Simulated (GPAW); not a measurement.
# Calculated records

```json
{"subject": "Si/Mo(100): work function by functional and basis", "lattice_ang": [[3.15, 0.0, 0.0], [0.0, 3.15, 0.0], [0.0, 0.0, 24.5938]], "atoms": [["Mo", 0.0, 0.0, 0.3253], ["Mo", 0.5, 0.5, 0.3893], ["Mo", 0.0, 0.0, 0.4534], ["Mo", 0.5, 0.5, 0.5188], ["Mo", 0.0, 0.0, 0.5803], ["Si", 0.5, 1.0, 0.6612]], "method": "GPAW, PAW setups; slab in vacuum (and 2 further levels or steps)", "program": "GPAW 26.7.0", "settings_of_one_run": "mode pw, cutoff 400 eV, PBE, k mesh (10, 10), fermi-dirac smearing, smearing width 0.1 eV, nbands 200, dipole on, probe 5.8 Å", "cost": "10 runs, 3.1 h in all on 1 thread of Arm Neoverse V1, shared host (the runs of this entry)", "notes": "The in-plane lattice was kept as typed, which isn’t the functional’s own and leaves some strain; spin-orbit coupling and temperature are left out.", "results": {"work_function_upper_and_lower_face": "5.047 and 3.984 eV", "dipole_along_the_normal": "-0.0582 e Å"}}
```

[Logs are printed without paths, hosts, clocks, repeated set-up lines and the standing remarks that a program may print on its own settings, such as how far it seeks lower states.]

[Hosts, paths, dates, database ids (printed as entryN), source tags and the programs' standing remarks are cut or masked in the printed files.]
